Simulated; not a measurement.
# NaCl (001) on SrMoO3(001): work function and capacitance, part 3 of 6

Wanted: Δφ, ε and EOT of NaCl (001) on SrMoO3(001).

Plane-wave DFT, PBE-D3(BJ), built-in PAW.

So far, work function, upper face (eV): step 2 (the bare metal) 2.96; step 3 (17 atoms, units 1) 2.99.

## 6. Field on, atoms free, 17 atoms, units 1, field 0.1 V/Å

Now the atoms may follow the field. A weak field makes forces of meV/Å to tens of meV/Å, so the force tolerance is set well below the usual one.

The input, input.yaml:

```yaml
crystal:
  lattice:
    - [3.98808225, 0.0, 0.0]
    - [0.0, 3.98808225, 0.0]
    - [0.0, 0.0, 31.2489831199]
  atoms:
    - { symbol: Sr, position: [0.0, 0.0, 0.2880093719] }
    - { symbol: O, position: [0.5, 0.5, 0.2880093719] }
    - { symbol: Mo, position: [0.5, 0.5, 0.3513009234] }
    - { symbol: O, position: [0.0, 0.5, 0.3513009234] }
    - { symbol: O, position: [0.5, 0.0, 0.3513009234] }
    - { symbol: Sr, position: [0.0, 0.0, 0.4145924748] }
    - { symbol: O, position: [0.5, 0.5, 0.4145924748] }
    - { symbol: Mo, position: [0.5, 0.5, 0.4769194725] }
    - { symbol: O, position: [0.0, 0.5, 0.477065635] }
    - { symbol: O, position: [0.5, 0.0, 0.477065635] }
    - { symbol: Sr, position: [0.0, 0.0, 0.5451743363] }
    - { symbol: O, position: [0.5, 0.5, 0.5402118415] }
    - { symbol: Mo, position: [0.5, 0.5, 0.6017894576] }
    - { symbol: O, position: [0.0, 0.5, 0.6036122567] }
    - { symbol: O, position: [0.5, 0.0, 0.6036122567] }
    - { symbol: Na, position: [0.5, 0.5, 0.7287338525] }
    - { symbol: Cl, position: [0.0, 0.0, 0.727534371] }
kpoints:
  mp_grid: { grid: [8, 8, 1] }
hamiltonian:
  xc: pbe
  dispersion: d3bj
scf:
  occupations: { method: fermi_dirac, width: 0.1 }
  convergence: { dr2_threshold: 1.0e-10 }
efield:
  axis: 3
  dipole_correction: true
  ramp_position: 0.97
  ramp_width: 0.06
  amplitude: 0.1
relax:
  f_tol: 0.001
  max_steps: 60
  constraints: [{ sites: [0, 1, 2, 3, 4, 5, 6] }]
output:
  write_potential: true
  write_density: true
  volumetric_format: npy
```

The run is started by

```bash
> dft run input.yaml --threads 8 --pin off --max-ram 12288MiB --backend cpu --events-out ev --progress --plain --runs-dir out
```

Numbers of over 12 decimals in the logs are rounded to 6 here.

What it wrote:

```text
[...]
Crystal: 17 atoms, lattice volume = 497.009 Å³
Basis set: ecut = 420 eV, 9729 PW (Γ), exchange–correlation on 54×54×432 points (8 copies of the dense FFT grid, shifted against one another)
Bands: 88, of which v1, the nominal top of the filled ones, is band 71 counted from 1 (70 counted from 0)
Symmetry: 8 space group operations
[...]
k-points: 15 of 64
[...]
SCF iter   1: F=—  HF=-33214.174831 eV  |F-HF|=—  |Δ(HF+E_count)|=         —  Δρ=1.19e-1  dr2=9.82e1  ethr=3.10e-3  p=0.149 e·Å  D=5.43e-2 V/Å  ΔV_dip=-1.70 eV  dr2_dipole=3.71e0  V_vac-E_F(+/−)=5.68/4.51 eV  ⟨swp⟩=12.4  Hψ=7523  notcnv=0
[...]
SCF iter  38: F=-33191.642429 eV  HF=-33191.642429 eV  |F-HF|=2.55e-10  |Δ(HF+E_count)|=  1.31e-10  Δρ=5.06e-8  dr2=7.39e-11  ethr=1.00e-12  p=0.074 e·Å  D=2.70e-2 V/Å  ΔV_dip=-0.84 eV  dr2_dipole=4.52e-11  V_vac-E_F(+/−)=3.76/1.73 eV  ⟨swp⟩=6.8  Hψ=7842  notcnv=0
[...]
SCF 1 converged in 38 iterations: F = -33191.642429 eV  dr2 = 7.39e-11
[...]
relax step   1: F+E_penalty+E_count = -33191.64242870 eV  Δ(F+E_penalty+E_count) = +0.000e0 eV  max|allowed force component| = 4.141e-2 eV/Å  Δτ_max = 0.0000 Å  (38 SCF iters, accepted)
[...]
SCF iter  10: F=-33191.643033 eV  HF=-33191.643033 eV  |F-HF|=2.11e-10  |Δ(HF+E_count)|=  5.82e-11  Δρ=3.20e-8  dr2=9.62e-12  ethr=1.00e-12  p=0.097 e·Å  D=3.52e-2 V/Å  ΔV_dip=-1.10 eV  dr2_dipole=3.10e-12  V_vac-E_F(+/−)=3.50/1.73 eV  ⟨swp⟩=8.0  Hψ=6997  notcnv=0
[...]
SCF 2 converged in 10 iterations: F = -33191.643033 eV  dr2 = 9.62e-12
relax step   2: F+E_penalty+E_count = -33191.64303325 eV  Δ(F+E_penalty+E_count) = -6.046e-4 eV  max|allowed force component| = 1.956e-2 eV/Å  Δτ_max = 0.0388 Å  (10 SCF iters, accepted)
SCF iter   1: F=—  HF=-33191.640983 eV  |F-HF|=—  |Δ(HF+E_count)|=         —  Δρ=1.15e-4  dr2=5.14e-4  ethr=3.12e-6  p=0.097 e·Å  D=3.52e-2 V/Å  ΔV_dip=-1.10 eV  dr2_dipole=3.14e-4  V_vac-E_F(+/−)=3.50/1.73 eV  ⟨swp⟩=5.1  Hψ=3049  notcnv=0  defer=18
[...]
SCF iter   9: F=-33191.643198 eV  HF=-33191.643198 eV  |F-HF|=1.09e-10  |Δ(HF+E_count)|=  2.91e-10  Δρ=6.08e-8  dr2=3.51e-11  ethr=1.00e-12  p=0.090 e·Å  D=3.27e-2 V/Å  ΔV_dip=-1.02 eV  dr2_dipole=1.84e-12  V_vac-E_F(+/−)=3.58/1.73 eV  ⟨swp⟩=7.8  Hψ=7128  notcnv=0
[...]
SCF 3 converged in 9 iterations: F = -33191.643198 eV  dr2 = 3.51e-11
relax step   3: F+E_penalty+E_count = -33191.64319795 eV  Δ(F+E_penalty+E_count) = -1.647e-4 eV  max|allowed force component| = 2.001e-3 eV/Å  Δτ_max = 0.0181 Å  (9 SCF iters, accepted)
[...]
relax step   4: F+E_penalty+E_count = -33191.64319883 eV  Δ(F+E_penalty+E_count) = -8.753e-7 eV  max|allowed force component| = 2.201e-3 eV/Å  Δτ_max = 0.0022 Å  (7 SCF iters, accepted)
SCF iter   1: F=—  HF=-33191.641799 eV  |F-HF|=—  |Δ(HF+E_count)|=         —  Δρ=1.62e-5  dr2=1.37e-6  ethr=5.20e-9  p=0.090 e·Å  D=3.27e-2 V/Å  ΔV_dip=-1.02 eV  dr2_dipole=2.26e-8  V_vac-E_F(+/−)=3.58/1.73 eV  ⟨swp⟩=2.5  Hψ=2802  notcnv=0  defer=18
[...]
SCF iter   7: F=-33191.643199 eV  HF=-33191.643199 eV  |F-HF|=2.69e-10  |Δ(HF+E_count)|=  1.31e-10  Δρ=4.06e-8  dr2=1.52e-11  ethr=1.00e-12  p=0.090 e·Å  D=3.27e-2 V/Å  ΔV_dip=-1.02 eV  dr2_dipole=5.84e-12  V_vac-E_F(+/−)=3.58/1.73 eV  ⟨swp⟩=7.9  Hψ=7545  notcnv=0
[...]
SCF 5 converged in 7 iterations: F = -33191.643199 eV  dr2 = 1.52e-11
relax step   5: F+E_penalty+E_count = -33191.64319902 eV  Δ(F+E_penalty+E_count) = -1.952e-7 eV  max|allowed force component| = 4.846e-4 eV/Å  Δτ_max = 0.0006 Å  (7 SCF iters, accepted)
[...]
SCF converged after 7 iterations
Free energy (F): -33191.643199 eV
[...]
Internal energy: -33191.471102 eV  (E = F + TS)
E sigma→0 (E₀):  -33191.557150 eV
Entropy (-TS):   -0.172097 eV (-10.123 meV/atom)
Fermi energy:    4.249678 eV
Dipole field:    D = 0.032674 V/Å  (p = 0.089743 e·Å, saw-weighted, corrected)
Work function:   not extracted (applied field tilts the vacuum); planar V_es + V_field profile in the machine report
[...]
--- Forces (eV/Å), atoms counted from 1 ---
  atom   1  Sr     0.00000000     0.00000000     0.85888048
  atom   2  O      0.00000000     0.00000000    -0.93673606
  atom   3  Mo     0.00000000     0.00000000    -0.25391756
  atom   4  O     -0.00000000     0.00000000    -0.01854133
  atom   5  O     -0.00000000     0.00000000    -0.01854133
  atom   6  Sr    -0.00000000     0.00000000     0.14629752
  atom   7  O      0.00000000     0.00000000     0.22270422
  atom   8  Mo     0.00000000     0.00000000     0.00011715
  atom   9  O      0.00000000     0.00000000    -0.00000091
  atom  10  O      0.00000000     0.00000000    -0.00000091
  atom  11  Sr     0.00000000     0.00000000     0.00016309
  atom  12  O     -0.00000000     0.00000000     0.00013943
  atom  13  Mo    -0.00000000     0.00000000    -0.00048463
  atom  14  O      0.00000000     0.00000000    -0.00000881
  atom  15  O      0.00000000     0.00000000    -0.00000881
  atom  16  Na     0.00000000     0.00000000     0.00002414
  atom  17  Cl    -0.00000000     0.00000000    -0.00004699
  max |Σ_I F_I| component: 3.87e-5 eV/Å
--- Band table (eV; the first three rows and the last of 15) ---
  k-point 0: bands = [... 67 lower, 0.7852, 2.3626, 2.4742, 2.7411, 2.7411, 2.7849, 3.7926, 3.7926, ... 13 higher]
  k-point 1: bands = [... 67 lower, 0.7928, 2.7341, 2.8443, 2.9246, 3.0726, 3.2547, 3.8060, 3.8838, ... 13 higher]
  k-point 2: bands = [... 67 lower, 0.8118, 2.7879, 3.7531, 3.7583, 3.8538, 3.8994, 4.1574, 4.3018, ... 13 higher]
  k-point 14: bands = [... 67 lower, 1.4876, 5.0841, 5.0841, 5.4589, 5.4589, 5.4613, 5.7533, 5.8542, ... 13 higher]
--- Relaxed structure (5 steps of the walk, 5 accepted, 0 SCFs on fresh bases) ---
  F+E_penalty+E_count = -33191.64319902 eV   max|allowed force component| = 4.846e-4 eV/Å
  atoms:
    - { symbol: Sr, position: [0.0, 0.0, 0.288009] }
    - { symbol: O, position: [0.5, 0.5, 0.288009] }
    - { symbol: Mo, position: [0.5, 0.5, 0.351301] }
    - { symbol: O, position: [0.0, 0.5, 0.351301] }
    - { symbol: O, position: [0.5, 0.0, 0.351301] }
    - { symbol: Sr, position: [0.0, 0.0, 0.414592] }
    - { symbol: O, position: [0.5, 0.5, 0.414592] }
    - { symbol: Mo, position: [0.5, 0.5, 0.476924] }
    - { symbol: O, position: [0, 0.5, 0.477065] }
    - { symbol: O, position: [0.5, 0.0, 0.477065] }
    - { symbol: Sr, position: [0, 0.0, 0.545168] }
    - { symbol: O, position: [0.5, 0.5, 0.540217] }
    - { symbol: Mo, position: [0.5, 0.5, 0.601780] }
    - { symbol: O, position: [0, 0.5, 0.603547] }
    - { symbol: O, position: [0.5, 0.0, 0.603547] }
    - { symbol: Na, position: [0.5, 0.5, 0.729314] }
    - { symbol: Cl, position: [0, 0.0, 0.726937] }
```

The job ended after 63 s (8 threads of Arm Neoverse V2, shared host; peak memory 2.1 GiB; 8.2 min of CPU time).

Step by step:

```csv
step,energy less that of the first step (eV),largest force component (eV/Å)
1,0.0000,0.0414
2,-0.0006,0.0196
3,-0.0008,0.0020
4,-0.0008,0.0022
5,-0.0008,0.0005
```

The run keeps the 8 symmetry operations that it works with, so distortions that break them were not tested.

The atoms that moved most (Å):

```csv
atom,dx,dy,dz,length
Cl17,0.000,0.000,-0.019,0.019
Na16,0.000,0.000,0.018,0.018
```

Final coordinates:

```cif
data_structure
_symmetry_space_group_name_H-M 'P 1'
_symmetry_Int_Tables_number 1
_cell_length_a 3.9881
_cell_length_b 3.9881
_cell_length_c 31.2490
_cell_angle_alpha 90.000
_cell_angle_beta 90.000
_cell_angle_gamma 90.000
_cell_volume 497.01
loop_
_atom_site_label
_atom_site_type_symbol
_atom_site_fract_x
_atom_site_fract_y
_atom_site_fract_z
_atom_site_occupancy
Sr1 Sr 0.00000 0.00000 0.28801 1
O2 O 0.50000 0.50000 0.28801 1
Mo3 Mo 0.50000 0.50000 0.35130 1
O4 O 0.00000 0.50000 0.35130 1
O5 O 0.50000 0.00000 0.35130 1
Sr6 Sr 0.00000 0.00000 0.41459 1
O7 O 0.50000 0.50000 0.41459 1
Mo8 Mo 0.50000 0.50000 0.47692 1
O9 O 0.00000 0.50000 0.47707 1
O10 O 0.50000 0.00000 0.47707 1
Sr11 Sr 0.00000 0.00000 0.54517 1
O12 O 0.50000 0.50000 0.54022 1
Mo13 Mo 0.50000 0.50000 0.60178 1
O14 O 0.00000 0.50000 0.60355 1
O15 O 0.50000 0.00000 0.60355 1
Na16 Na 0.50000 0.50000 0.72931 1
Cl17 Cl 0.00000 0.00000 0.72694 1
```

This step gave:

```
energy at zero smearing : -33191.5572 eV
dipole along the normal : 0.08974 e·Å
```

The relaxation took 5 steps and lowered the energy by 7.7e-4 eV; the largest force on the free atoms ends at 4.9e-4 eV/Å.

The dipole is 0.0897 e·Å.

## 7. Field on, atoms free, 17 atoms, units 1, field -0.1 V/Å

The opposite sign, again from the field-free geometry; the difference of the two cancels what relaxes without a field.

Changes to input.yaml since step 6:

```diff
@@ -36,3 +36,3 @@
   ramp_width: 0.06
-  amplitude: 0.1
+  amplitude: -0.1
 relax:
```

What it wrote:

```text
[...]
Crystal: 17 atoms, lattice volume = 497.009 Å³
Basis set: ecut = 420 eV, 9729 PW (Γ), exchange–correlation on 54×54×432 points (8 copies of the dense FFT grid, shifted against one another)
Bands: 88, of which v1, the nominal top of the filled ones, is band 71 counted from 1 (70 counted from 0)
Symmetry: 8 space group operations
[...]
k-points: 15 of 64
[...]
SCF iter   1: F=—  HF=-33214.206605 eV  |F-HF|=—  |Δ(HF+E_count)|=         —  Δρ=1.19e-1  dr2=9.85e1  ethr=3.10e-3  p=-0.149 e·Å  D=-5.43e-2 V/Å  ΔV_dip=1.70 eV  dr2_dipole=4.15e0  V_vac-E_F(+/−)=4.52/5.71 eV  ⟨swp⟩=12.1  Hψ=7457  notcnv=0
[...]
SCF iter  23: F=-33191.658128 eV  HF=-33191.658128 eV  |F-HF|=2.04e-10  |Δ(HF+E_count)|=  4.66e-10  Δρ=3.62e-8  dr2=8.17e-12  ethr=1.00e-12  p=-0.230 e·Å  D=-8.38e-2 V/Å  ΔV_dip=2.62 eV  dr2_dipole=3.45e-13  V_vac-E_F(+/−)=2.16/2.43 eV  ⟨swp⟩=8.7  Hψ=7151  notcnv=0
SCF 1 converged in 23 iterations: F = -33191.658128 eV  dr2 = 8.17e-12
[...]
relax step   1: F+E_penalty+E_count = -33191.65812778 eV  Δ(F+E_penalty+E_count) = +0.000e0 eV  max|allowed force component| = 4.222e-2 eV/Å  Δτ_max = 0.0000 Å  (23 SCF iters, accepted)
[...]
SCF iter   9: F=-33191.658776 eV  HF=-33191.658776 eV  |F-HF|=2.18e-10  |Δ(HF+E_count)|=  2.04e-10  Δρ=8.72e-8  dr2=5.80e-11  ethr=1.00e-12  p=-0.253 e·Å  D=-9.21e-2 V/Å  ΔV_dip=2.88 eV  dr2_dipole=1.84e-12  V_vac-E_F(+/−)=2.42/2.43 eV  ⟨swp⟩=8.1  Hψ=7409  notcnv=0
SCF 2 converged in 9 iterations: F = -33191.658776 eV  dr2 = 5.80e-11
relax step   2: F+E_penalty+E_count = -33191.65877560 eV  Δ(F+E_penalty+E_count) = -6.478e-4 eV  max|allowed force component| = 1.940e-2 eV/Å  Δτ_max = 0.0369 Å  (9 SCF iters, accepted)
SCF iter   1: F=—  HF=-33191.656799 eV  |F-HF|=—  |Δ(HF+E_count)|=         —  Δρ=1.20e-4  dr2=5.53e-4  ethr=3.93e-6  p=-0.253 e·Å  D=-9.21e-2 V/Å  ΔV_dip=2.88 eV  dr2_dipole=3.34e-4  V_vac-E_F(+/−)=2.42/2.43 eV  ⟨swp⟩=3.7  Hψ=2811  notcnv=0  defer=28
[...]
SCF iter   9: F=-33191.658946 eV  HF=-33191.658946 eV  |F-HF|=1.67e-10  |Δ(HF+E_count)|=  1.02e-10  Δρ=8.51e-8  dr2=5.17e-11  ethr=1.00e-12  p=-0.246 e·Å  D=-8.97e-2 V/Å  ΔV_dip=2.80 eV  dr2_dipole=6.97e-13  V_vac-E_F(+/−)=2.35/2.43 eV  ⟨swp⟩=7.3  Hψ=7064  notcnv=0
SCF 3 converged in 9 iterations: F = -33191.658946 eV  dr2 = 5.17e-11
relax step   3: F+E_penalty+E_count = -33191.65894578 eV  Δ(F+E_penalty+E_count) = -1.702e-4 eV  max|allowed force component| = 1.880e-3 eV/Å  Δτ_max = 0.0202 Å  (9 SCF iters, accepted)
[...]
relax step   4: F+E_penalty+E_count = -33191.65894668 eV  Δ(F+E_penalty+E_count) = -8.998e-7 eV  max|allowed force component| = 1.948e-3 eV/Å  Δτ_max = 0.0021 Å  (7 SCF iters, accepted)
SCF iter   1: F=—  HF=-33191.656758 eV  |F-HF|=—  |Δ(HF+E_count)|=         —  Δρ=1.83e-5  dr2=1.58e-6  ethr=1.01e-8  p=-0.246 e·Å  D=-8.97e-2 V/Å  ΔV_dip=2.80 eV  dr2_dipole=1.42e-10  V_vac-E_F(+/−)=2.35/2.43 eV  ⟨swp⟩=2.8  Hψ=2803  notcnv=0  defer=27
[...]
SCF iter   7: F=-33191.658947 eV  HF=-33191.658947 eV  |F-HF|=3.06e-10  |Δ(HF+E_count)|=  5.09e-11  Δρ=4.54e-8  dr2=7.61e-12  ethr=1.00e-12  p=-0.246 e·Å  D=-8.97e-2 V/Å  ΔV_dip=2.80 eV  dr2_dipole=1.36e-12  V_vac-E_F(+/−)=2.35/2.43 eV  ⟨swp⟩=7.7  Hψ=7187  notcnv=0
SCF 5 converged in 7 iterations: F = -33191.658947 eV  dr2 = 7.61e-12
relax step   5: F+E_penalty+E_count = -33191.65894689 eV  Δ(F+E_penalty+E_count) = -2.106e-7 eV  max|allowed force component| = 2.582e-4 eV/Å  Δτ_max = 0.0009 Å  (7 SCF iters, accepted)
[...]
SCF converged after 7 iterations
Free energy (F): -33191.658947 eV
[...]
Internal energy: -33191.488132 eV  (E = F + TS)
E sigma→0 (E₀):  -33191.573540 eV
Entropy (-TS):   -0.170815 eV (-10.048 meV/atom)
Fermi energy:    4.389711 eV
Dipole field:    D = -0.089681 V/Å  (p = -0.246321 e·Å, saw-weighted, corrected)
Work function:   not extracted (applied field tilts the vacuum); planar V_es + V_field profile in the machine report
[...]
--- Forces (eV/Å), atoms counted from 1 ---
  atom   1  Sr     0.00000000     0.00000000     0.91165971
  atom   2  O      0.00000000     0.00000000    -1.01586805
  atom   3  Mo    -0.00000000     0.00000000    -0.19909786
  atom   4  O     -0.00000000     0.00000000    -0.03242210
  atom   5  O     -0.00000000     0.00000000    -0.03242210
  atom   6  Sr    -0.00000000     0.00000000     0.14623064
  atom   7  O     -0.00000000     0.00000000     0.22191538
  atom   8  Mo    -0.00000000     0.00000000    -0.00025816
  atom   9  O     -0.00000000     0.00000000     0.00005937
  atom  10  O     -0.00000000     0.00000000     0.00005937
  atom  11  Sr     0.00000000     0.00000000    -0.00010335
  atom  12  O     -0.00000000     0.00000000     0.00002004
  atom  13  Mo    -0.00000000     0.00000000     0.00017656
  atom  14  O     -0.00000000     0.00000000     0.00000688
  atom  15  O      0.00000000     0.00000000     0.00000688
  atom  16  Na    -0.00000000     0.00000000    -0.00002308
  atom  17  Cl    -0.00000000     0.00000000     0.00002581
  max |Σ_I F_I| component: 3.41e-5 eV/Å
--- Band table (eV; the first three rows and the last of 15) ---
  k-point 0: bands = [... 67 lower, 0.8458, 2.4999, 2.6109, 2.8761, 2.8761, 2.9243, 3.9262, 3.9262, ... 13 higher]
  k-point 1: bands = [... 67 lower, 0.7601, 2.8697, 2.9810, 3.0609, 3.2057, 3.3929, 3.9398, 4.0175, ... 13 higher]
  k-point 2: bands = [... 67 lower, 0.8264, 2.9236, 3.8906, 3.8933, 3.9854, 4.0343, 4.2948, 4.4349, ... 13 higher]
  k-point 14: bands = [... 67 lower, 1.6171, 5.2189, 5.2189, 5.5379, 5.5936, 5.5936, 5.8896, 5.9882, ... 13 higher]
--- Relaxed structure (5 steps of the walk, 5 accepted, 0 SCFs on fresh bases) ---
  F+E_penalty+E_count = -33191.65894689 eV   max|allowed force component| = 2.582e-4 eV/Å
  atoms:
    - { symbol: Sr, position: [0.0, 0.0, 0.288009] }
    - { symbol: O, position: [0.5, 0.5, 0.288009] }
    - { symbol: Mo, position: [0.5, 0.5, 0.351301] }
    - { symbol: O, position: [0.0, 0.5, 0.351301] }
    - { symbol: O, position: [0.5, 0.0, 0.351301] }
    - { symbol: Sr, position: [0.0, 0.0, 0.414592] }
    - { symbol: O, position: [0.5, 0.5, 0.414592] }
    - { symbol: Mo, position: [0.5, 0.5, 0.476915] }
    - { symbol: O, position: [0, 0.5, 0.477078] }
    - { symbol: O, position: [0.5, 0.0, 0.477078] }
    - { symbol: Sr, position: [0, 0.0, 0.545150] }
    - { symbol: O, position: [0.5, 0.5, 0.540210] }
    - { symbol: Mo, position: [0.5, 0.5, 0.601800] }
    - { symbol: O, position: [0, 0.5, 0.603680] }
    - { symbol: O, position: [0.5, 0.0, 0.603680] }
    - { symbol: Na, position: [0.5, 0.5, 0.728289] }
    - { symbol: Cl, position: [0, 0.0, 0.728314] }
```

Wall time 54 s (8 threads); peak memory 2.1 GiB; 6.9 min of CPU time.

Relaxation path:

```csv
step,energy less that of the first step (eV),largest force component (eV/Å)
1,0.0000,0.0422
2,-0.0006,0.0194
3,-0.0008,0.0019
4,-0.0008,0.0019
5,-0.0008,0.0003
```

Forces are held to the 8 operations that the run works with; a distortion that breaks them can't arise in this run.

The atoms that moved most (Å):

```csv
atom,dx,dy,dz,length
Cl17,0.000,0.000,0.024,0.024
Na16,0.000,0.000,-0.014,0.014
```

The relaxed structure:

```cif
data_structure
_symmetry_space_group_name_H-M 'P 1'
_symmetry_Int_Tables_number 1
_cell_length_a 3.9881
_cell_length_b 3.9881
_cell_length_c 31.2490
_cell_angle_alpha 90.000
_cell_angle_beta 90.000
_cell_angle_gamma 90.000
_cell_volume 497.01
loop_
_atom_site_label
_atom_site_type_symbol
_atom_site_fract_x
_atom_site_fract_y
_atom_site_fract_z
_atom_site_occupancy
Sr1 Sr 0.00000 0.00000 0.28801 1
O2 O 0.50000 0.50000 0.28801 1
Mo3 Mo 0.50000 0.50000 0.35130 1
O4 O 0.00000 0.50000 0.35130 1
O5 O 0.50000 0.00000 0.35130 1
Sr6 Sr 0.00000 0.00000 0.41459 1
O7 O 0.50000 0.50000 0.41459 1
Mo8 Mo 0.50000 0.50000 0.47692 1
O9 O 0.00000 0.50000 0.47708 1
O10 O 0.50000 0.00000 0.47708 1
Sr11 Sr 0.00000 0.00000 0.54515 1
O12 O 0.50000 0.50000 0.54021 1
Mo13 Mo 0.50000 0.50000 0.60180 1
O14 O 0.00000 0.50000 0.60368 1
O15 O 0.50000 0.00000 0.60368 1
Na16 Na 0.50000 0.50000 0.72829 1
Cl17 Cl 0.00000 0.00000 0.72831 1
```

This step gave:

```yaml
energy_at_zero_smearing: -33191.5735 eV
dipole_along_the_normal: -0.2463 e·Å
```

The relaxation took 5 steps and lowered the energy by 8.2e-4 eV; the largest force on the free atoms ends at 2.6e-4 eV/Å.

The dipole is -0.246 e·Å.

(Part 3 of 6 ends here.)

[Logs are printed without paths, hosts, clocks, repeated set-up lines and the standing remarks that a program may print on its own settings, such as how far it seeks lower states.]

[Hosts, paths, dates, database ids (printed as entryN), source tags and the programs' standing remarks are cut or masked in the printed files.]

[Maps of the electrostatic potential energy from the program leave out the sawtooth potential of an applied field or a dipole correction, so their vacuum need not be flat; planar profiles and work functions include it.]
